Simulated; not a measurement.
# Gap series from V(110) / 4.0 Å vacuum / V(110), part 2 of 2

Aim: how fast does the conductance fall with the vacuum gap, starting from V(110) / 4.0 Å vacuum / V(110)?

unnamed code; plane-wave DFT, PBE, PAW files; density and current solved under bias between two reservoirs (Landauer), atoms on ideal sites; PAW set soft_1.

So far. Step 2 (Gap of 4.0 Å): I/V at 0.4 V is 0.2646 G0 per cell. The conductance at 0 V is 1.5 times that: the 0 V transmission averaged over ±0.2 eV is 0.38; the step from there to 0.26 is the change of the transmission under bias.

## 3. Gap of 5.5 Å, plane to plane

The electrodes are moved to 5.5 Å; the physical settings stay.

The cell differs from the one that the last finished run ended in (c 65.074 → 66.574 Å).

The input, input.yaml:

```yaml
crystal:
  lattice:
    - [1.513, -2.1397051199, 0.0]
    - [1.513, 2.1397051199, 0.0]
    - [0.0, 0.0, 66.5735126372]
  atoms:
    - { symbol: V, position: [0.0, 0.0, 0.1051469229] }
    - { symbol: V, position: [0.5, 0.5, 0.1372874099] }
    - { symbol: V, position: [0.0, 0.0, 0.169427897] }
    - { symbol: V, position: [0.5, 0.5, 0.201568384] }
    - { symbol: V, position: [0.0, 0.0, 0.233708871] }
    - { symbol: V, position: [0.5, 0.5, 0.2658493581] }
    - { symbol: V, position: [0.0, 0.0, 0.2979898451] }
    - { symbol: V, position: [0.5, 0.5, 0.3301303321] }
    - { symbol: V, position: [0.0, 0.0, 0.3622708192] }
    - { symbol: V, position: [0.5, 0.5, 0.3944113062] }
    - { symbol: V, position: [0.0, 0.0, 0.4265517933] }
    - { symbol: V, position: [0.5, 0.5, 0.4586922803] }
    - { symbol: V, position: [0.5, 0.5, 0.5413077197] }
    - { symbol: V, position: [0.0, 0.0, 0.5734482067] }
    - { symbol: V, position: [0.5, 0.5, 0.6055886938] }
    - { symbol: V, position: [0.0, 0.0, 0.6377291808] }
    - { symbol: V, position: [0.5, 0.5, 0.6698696679] }
    - { symbol: V, position: [0.0, 0.0, 0.7020101549] }
    - { symbol: V, position: [0.5, 0.5, 0.7341506419] }
    - { symbol: V, position: [0.0, 0.0, 0.766291129] }
    - { symbol: V, position: [0.5, 0.5, 0.798431616] }
    - { symbol: V, position: [0.0, 0.0, 0.830572103] }
    - { symbol: V, position: [0.5, 0.5, 0.8627125901] }
    - { symbol: V, position: [0.0, 0.0, 0.8948530771] }
kpoints:
  mp_grid: { grid: [8, 8, 1] }
hamiltonian:
  xc: pbe
  pseudopotentials: { kind: paw, paw: { folder: soft_1 } }
scf:
  occupations: { method: fermi_dirac, width: 0.1 }
  max_iter: 80
output:
  current_voltage:
    leads: [[5, 7], [17, 19]]
    bias: [0.4, 0.8]
    kmesh: [22, 22]
    de: 0.036
    electrode_ends: [11, 12]
  write_potential: true
  write_density: true
  volumetric_format: npy
```

Run with:

```sh
dft run input.yaml --threads 4 --pin off --max-ram 15360MiB --backend cpu --events-out ev --progress --plain --runs-dir out
```

Numbers of over 12 decimals in the logs are rounded to 6 here.

The log of the run:

```text
[...]
Crystal: 24 atoms, lattice volume = 431.047 Å³
Basis set: ecut = 420 eV, 8437 PW (Γ)
Bands: 188, of which v1, the nominal top of the filled ones, is band 156 counted from 1 (155 counted from 0)
Symmetry: 8 space group operations
[...]
k-points: 21 of 64
[...]
SCF iter   1: F=—  HF=-69910.910835 eV  |F-HF|=—  |Δ(HF+E_count)|=         —  Δρ=1.04e-1  dr2=1.16e3  ethr=3.10e-3  ⟨swp⟩=8.6  Hψ=16706  notcnv=0
[...]
SCF iter  18: F=-69894.499576 eV  HF=-69894.499576 eV  |F-HF|=8.25e-9  |Δ(HF+E_count)|=   4.80e-7  Δρ=1.82e-6  dr2=3.65e-8  ethr=3.21e-11  ⟨swp⟩=23.7  Hψ=19497  notcnv=0
SCF 1 converged in 18 iterations: F = -69894.499576 eV  dr2 = 3.65e-8
[...]
bias +0 V, iteration  1: dr2 1.63e-1 eV, mean Fermi level 11.4319 eV
bias +0 V, iteration  2: dr2 7.86e-4 eV, mean Fermi level 11.4331 eV
bias +0 V, iteration  3: dr2 5.02e-4 eV, mean Fermi level 11.4315 eV
bias +0 V, iteration  4: dr2 2.83e-5 eV, mean Fermi level 11.4324 eV
bias +0 V, iteration  5: dr2 1.33e-5 eV, mean Fermi level 11.4326 eV
bias +0 V, iteration  6: dr2 3.32e-6 eV, mean Fermi level 11.4327 eV
bias +0 V, iteration  7: dr2 1.17e-7 eV, mean Fermi level 11.4327 eV
bias +0 V, iteration  8: dr2 3.47e-8 eV, mean Fermi level 11.4328 eV
bias +0.4 V, iteration  1: dr2 1.59e3 eV, mean Fermi level 11.4531 eV
bias +0.4 V, iteration  2: dr2 2.25e2 eV, mean Fermi level 11.4363 eV
bias +0.4 V, iteration  3: dr2 4.04e0 eV, mean Fermi level 11.4355 eV
bias +0.4 V, iteration  4: dr2 2.21e-2 eV, mean Fermi level 11.4339 eV
bias +0.4 V, iteration  5: dr2 3.86e-3 eV, mean Fermi level 11.4341 eV
bias +0.4 V, iteration  6: dr2 2.67e-4 eV, mean Fermi level 11.4339 eV
bias +0.4 V, iteration  7: dr2 4.38e-4 eV, mean Fermi level 11.4338 eV
bias +0.4 V, iteration  8: dr2 6.64e-6 eV, mean Fermi level 11.4338 eV
bias +0.4 V, iteration  9: dr2 1.69e-6 eV, mean Fermi level 11.4338 eV
bias +0.4 V, iteration 10: dr2 7.44e-8 eV, mean Fermi level 11.4337 eV
bias +0.8 V, iteration  1: dr2 5.91e-1 eV, mean Fermi level 11.4340 eV
bias +0.8 V, iteration  2: dr2 4.27e-2 eV, mean Fermi level 11.4359 eV
bias +0.8 V, iteration  3: dr2 2.56e-3 eV, mean Fermi level 11.4358 eV
bias +0.8 V, iteration  4: dr2 4.23e-4 eV, mean Fermi level 11.4359 eV
bias +0.8 V, iteration  5: dr2 9.11e-4 eV, mean Fermi level 11.4358 eV
bias +0.8 V, iteration  6: dr2 1.22e-4 eV, mean Fermi level 11.4359 eV
bias +0.8 V, iteration  7: dr2 2.46e-6 eV, mean Fermi level 11.4359 eV
bias +0.8 V, iteration  8: dr2 3.17e-7 eV, mean Fermi level 11.4359 eV
bias +0.8 V, iteration  9: dr2 6.27e-7 eV, mean Fermi level 11.4359 eV
bias +0.8 V, iteration 10: dr2 1.17e-8 eV, mean Fermi level 11.4359 eV
transmission: 454 of 4522 steps passed
transmission: 912 of 4522 steps passed
[...]
transmission: 4522 of 4522 steps passed
[...]
SCF converged after 18 iterations
Free energy (F): -69894.499576 eV
[...]
Internal energy: -69893.115477 eV  (E = F + TS)
E sigma→0 (E₀):  -69893.807527 eV
Entropy (-TS):   -1.384099 eV (-57.671 meV/atom)
Fermi energy:    11.428936 eV
[...]
--- Band table (eV; the first three rows and the last of 21) ---
  k-point 0: bands = [... 152 lower, 11.7103, 11.7103, 11.7204, 11.7209, 11.7233, 11.7834, 11.7843, 11.7916, ... 28 higher]
  k-point 1: bands = [... 152 lower, 11.4694, 11.4734, 11.5151, 11.5613, 11.5613, 11.6068, 11.6100, 11.6194, ... 28 higher]
  k-point 2: bands = [... 152 lower, 11.0649, 11.0958, 11.1078, 11.1079, 11.1686, 11.1770, 11.2219, 11.2231, ... 28 higher]
  k-point 20: bands = [... 152 lower, 12.3731, 12.3780, 12.4308, 12.4313, 12.8581, 12.8661, 12.8819, 12.8858, ... 28 higher]
--- Current–voltage curve ---
[...]
electrodes : end at 30.54 and 36.04 Å
  density    : 389 bands, filled at a thermal energy of 1.000e-1 eV; current at 300 K
[...]
At 0 V the conductance is 1.2825e-5 S, 1.9808e14 S/m².
```

The job ended after 22 min (4 threads of Arm Neoverse V2, shared host; peak memory 6.4 GiB; 84 min of CPU time).

Numbers from this step:

```yaml
free_energy: -69894.4996 eV
energy_at_zero_smearing: -69893.8075 eV
fermi_energy: 11.43 eV
conductance_at_0_v: 1.98e14 S/m²
conductance_at_0_v_per_cell: 0.1655 G₀
current_at_0p4_v: 2.57e-6 A
voltage_drop_at_0p4_v: 0.3770 V
current_at_0p8_v: 2.30e-6 A
voltage_drop_at_0p8_v: 0.7758 V
i_v_at_the_lowest_positive_bias_per_cell: 0.08288 G₀
```

Cell area 6.475 Å². Current through one cell, I against bias:

```tsv
bias (V)	current through one cell, I (μA)
0.000	0
0.400	2.57
0.800	2.30
```

Curves for up to five of the biases; the window between the two Fermi levels is ±V/2. Table of transmission per spin, zone mean by energy, zero at the mean Fermi level; read off at these points:

```tsv
energy (eV)	0 V	0.4 V	0.8 V
-0.684	-	-	0.0441
-0.648	-	-	0.0565
-0.612	-	-	0.0531
-0.576	-	-	0.0441
-0.540	-	-	0.0437
-0.504	-	-	0.0510
-0.468	-	0.102	0.0566
-0.432	-	0.116	0.0494
-0.396	-	0.115	0.0533
-0.360	-	0.109	0.0485
-0.324	-	0.108	0.0475
-0.288	0.168	0.123	0.0512
-0.252	0.198	0.0933	0.0487
-0.216	0.182	0.0931	0.0501
-0.180	0.176	0.0992	0.0432
-0.144	0.180	0.0856	0.0375
-0.108	0.182	0.0798	0.0367
-0.072	0.175	0.0914	0.0346
-0.036	0.171	0.0840	0.0336
0.000	0.164	0.0875	0.0318
0.036	0.167	0.0888	0.0300
0.072	0.148	0.0867	0.0170
0.108	0.123	0.0870	0.00406
0.144	0.130	0.0740	0.0209
0.180	0.128	0.0621	0.0260
0.216	0.121	0.0599	0.0314
0.252	0.118	0.0497	0.0354
0.288	0.125	0.0332	0.0425
0.324	-	0.0440	0.0472
0.360	-	0.0455	0.0399
0.396	-	0.0483	0.0380
0.432	-	0.0509	0.0526
0.468	-	0.0448	0.0574
0.504	-	-	0.0585
0.540	-	-	0.0563
0.576	-	-	0.0578
0.612	-	-	0.0597
0.648	-	-	0.0600
0.684	-	-	0.0510
```

The open channels of the leads at 0 V, zone mean by energy, zero at the Fermi level:

```tsv
energy (eV)	channels left	channels right
-0.288	1.77	1.77
-0.252	1.99	1.99
-0.216	1.95	1.95
-0.180	1.98	1.98
-0.144	1.91	1.91
-0.108	1.85	1.85
-0.072	1.77	1.77
-0.036	1.69	1.69
0.000	1.69	1.69
0.036	1.64	1.64
0.072	1.58	1.58
0.108	1.44	1.44
0.144	1.39	1.39
0.180	1.37	1.37
0.216	1.27	1.27
0.252	1.20	1.20
0.288	1.17	1.17
```

The Hartree potential energy less that at 0 V, planar mean by z:

```tsv
z (Å)	0.4 V (eV)	0.8 V (eV)
0.0	-2.7e-4	0.00181
2.5	0.102	0.206
5.0	0.194	0.389
7.5	0.201	0.403
10.0	0.201	0.403
12.5	0.200	0.402
15.0	0.198	0.400
17.5	0.196	0.398
20.0	0.195	0.396
22.5	0.188	0.389
25.0	0.188	0.387
27.5	0.175	0.360
30.0	0.177	0.359
32.5	0.0479	0.0731
35.0	-0.139	-0.287
37.5	-0.174	-0.355
40.0	-0.187	-0.376
42.5	-0.193	-0.384
45.0	-0.190	-0.388
47.5	-0.189	-0.391
50.0	-0.192	-0.393
52.5	-0.198	-0.396
55.0	-0.199	-0.397
57.5	-0.199	-0.397
60.0	-0.200	-0.398
62.5	-0.164	-0.326
65.0	-0.0643	-0.127
```

I/V at 0.4 V is 0.08288 G0 per cell, against 0.2646 at 4 Å. The conductance at 0 V is 2.0 times that: the 0 V transmission averaged over ±0.2 eV is 0.16; the step from there to 0.083 is the change of the transmission under bias.

By hand for the two widest gaps: β = ln(0.265/0.0829) / (5.5 − 4) Å = 0.774 Å⁻¹, and ħ²β²/8m = 0.9525 eV Å² × β² = 0.570 eV.

## 4. Differences of the sweep at 4.0 Å

This step: plane-wave DFT, PBE, PAW files; density and current solved under bias between two reservoirs (Landauer), differences of the sweep; PAW set soft_1.

dI/dV by differences against bias:

```tsv
bias (V)	dI/dV by differences (G0 a cell)
0.200	0.265
0.600	0.0147
```

## 5. Differences of the sweep at 5.5 Å

dI/dV by differences against bias:

```tsv
bias (V)	dI/dV by differences (G0 a cell)
0.200	0.0829
0.600	-0.00872
```

## 6. The decay with the gap

This step: plane-wave DFT, PBE, PAW files; density and current solved under bias between two reservoirs (Landauer), atoms on ideal sites; fit of ln against the gap; PAW set soft_1.

Table of conductance at 0 V by gap:

```tsv
gap (Å)	conductance at 0 V (S/m²)
4.000	4.8e14
5.500	2.0e14
```

Table of current at 0.8 V by gap:

```tsv
gap (Å)	current at 0.8 V (μA)
4.000	8.66
5.500	2.30
```

## 7. What came out

| Property | Result |
| --- | --- |
| I/V at 0.4 V, gap 4 Å | 0.2646 G0 per cell |
| I/V at 0.4 V, gap 5.5 Å | 0.08288 G0 per cell |
| decay constant β between the two widest gaps | 0.774 Å⁻¹ |
| apparent barrier ħ²β²/8m from the widest gaps | 0.570 eV |

Between the two widest gaps the current (at 0.4 V) falls by a factor of 2.2 per ångström (β = 0.77 Å⁻¹), an apparent barrier of 0.57 eV. The gaps are counted from plane to plane of nuclei. That is far under a work function; overlap of the surface potentials can't be assumed to explain it, and resonant states of the two faces may carry the current. The conductance at 0 V is 1.5 times I/V at 4 Å and 2.0 times I/V at 5.5 Å. At 5.5 Å the 0 V transmission averaged over ±0.2 eV is 0.16; the step from there to 0.083 is the change of the transmission under bias. The decay is taken from the current. At 0.8 V the share of the bias that falls between the cuts in the two leads rises from 90 % at 4 Å to 97.0 % at 5.5 Å. On every other k-point the current at 4 Å differs by up to 6.7 % (at 0.4 V), a sign, though no proof, that the mesh serves.

[Logs are printed without paths, hosts, clocks, repeated set-up lines and the standing remarks that a program may print on its own settings, such as how far it seeks lower states.]

[Hosts, paths, dates, database ids (printed as entryN), source tags and the programs' standing remarks are cut or masked in the printed files.]
